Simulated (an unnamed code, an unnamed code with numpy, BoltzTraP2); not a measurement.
# Ca2SeO (invented, started as CuAu-ordered zincblende): Seebeck coefficient, 600 K against p-type doping, fitted and tested on a withheld row

System: Ca2SeO (invented, started as CuAu-ordered zincblende), 1 O, 1 Se and 2 Ca in the cell, space group P-4m2. Cell as run: a = 4.570, b = 4.570, c = 3.942 Å, angles 90.0, 90.0, 90.0°, 4 atoms. From the study “Band extrema and thermoelectric coefficients of Ca2SeO (invented, started as CuAu-ordered zincblende)”.

Method: DFT PBEsol, scalar-relativistic, plane waves, PAW (unnamed code). Settings shared by all rows: cutoff 420 eV. Semilocal functionals usually give gaps that are too small, and light masses that are too light along with them. Spin–orbit coupling is left out, which can shift and split bands of the heavier elements. The structure was built on a prototype and is not known to exist; its stability against other structures was not tested.

Boltzmann transport in rigid bands with a constant relaxation time, without phonon drag. Mean of the diagonal.

Results; the value marked ? is withheld:

```tsv
p-type doping (cm⁻³)	Seebeck coefficient, 600 K (μV/K)
1.000e17	820.2
1.000e18	622.1
3.000e18	528.0
1.000e19	?
3.000e19	336.9
1.000e20	249.7
3.000e20	190.0
1.000e21	145.1
```

**Question.** Fit the rows given and predict the Seebeck coefficient, 600 K at p-type doping = 1.000e19 cm⁻³.

**Law.** For a non-degenerate semiconductor the Seebeck coefficient moves by (k/e) ln 10 = 198 μV/K for each decade of carriers, a straight line in log10 n. Only rows with |S| over 200 μV/K (a picked bound, near the onset of degeneracy) and past any maximum of |S| are used. In symbols, S = c0 + c1 log10 n, with Seebeck coefficient, 600 K in μV/K.

**Fit.** Least squares on 5 rows: the means are 18.5908 for log10 n and 511.38 for the value; the sums about the means are Sxx = 5.66383 and Sxy = -1081.96. So c1 = Sxy/Sxx = -191.029 and c0 = 511.38 − c1 × 18.5908 = 4062.77.

```tsv
p-type doping (cm⁻³)	log10 n	computed	fit	computed − fit
1.000e17	17	820.2	815.28	4.92
1.000e18	18	622.1	624.25	-2.15
3.000e18	18.477	528.0	533.13	-5.13
3.000e19	19.477	336.9	342.10	-5.20
1.000e20	20	249.7	242.19	7.51
```

The slope is -191 μV/K a decade, 96 % of the non-degenerate 198.

**Prediction.** At p-type doping = 1.000e19 cm⁻³, log10 n = 19, so the law predicts 433.22 μV/K. The computed value is 426.2 μV/K, 7.02 below the prediction (1.6 % of it). The row lies between fitted rows, so this is an interpolation. The miss is 1.3 times the rms residual of the fit, 5.26.

Wall times in the study that this comes from, which may hold more runs than are used here (unnamed code, PBEsol, Ca2SeO, 4 atoms, cutoff 420 eV), all on 2 threads of Intel Xeon Platinum 8488C (Sapphire Rapids), shared host:

| run | k-mesh | dense mesh | runs | wall time |
| --- | --- | --- | --- | --- |
| SCF | 4×4×4 | – | 1 | 2.8 s |
| cell relaxation | 6×6×4 | – | 1 | 59 s |
| cell relaxation | 6×6×8 | – | 2 | 17 to 22 s each |
| SCF, dense-mesh levels and bands, from a saved state | 6×6×8 | 12×12×14 | 1 | 17 s |
| SCF and states at listed k-points, from a saved state | 6×6×8 | – | 1 | 13 s |

[Launcher and loader lines and one remark on files are left out of these logs.]

[Logs are printed without paths, hosts, clocks, repeated set-up lines and the standing remarks that a program may print on its own settings, such as how far it seeks lower states.]

[Hosts, paths, dates, database ids (printed as entryN), source tags and the programs' standing remarks are cut or masked in the printed files.]
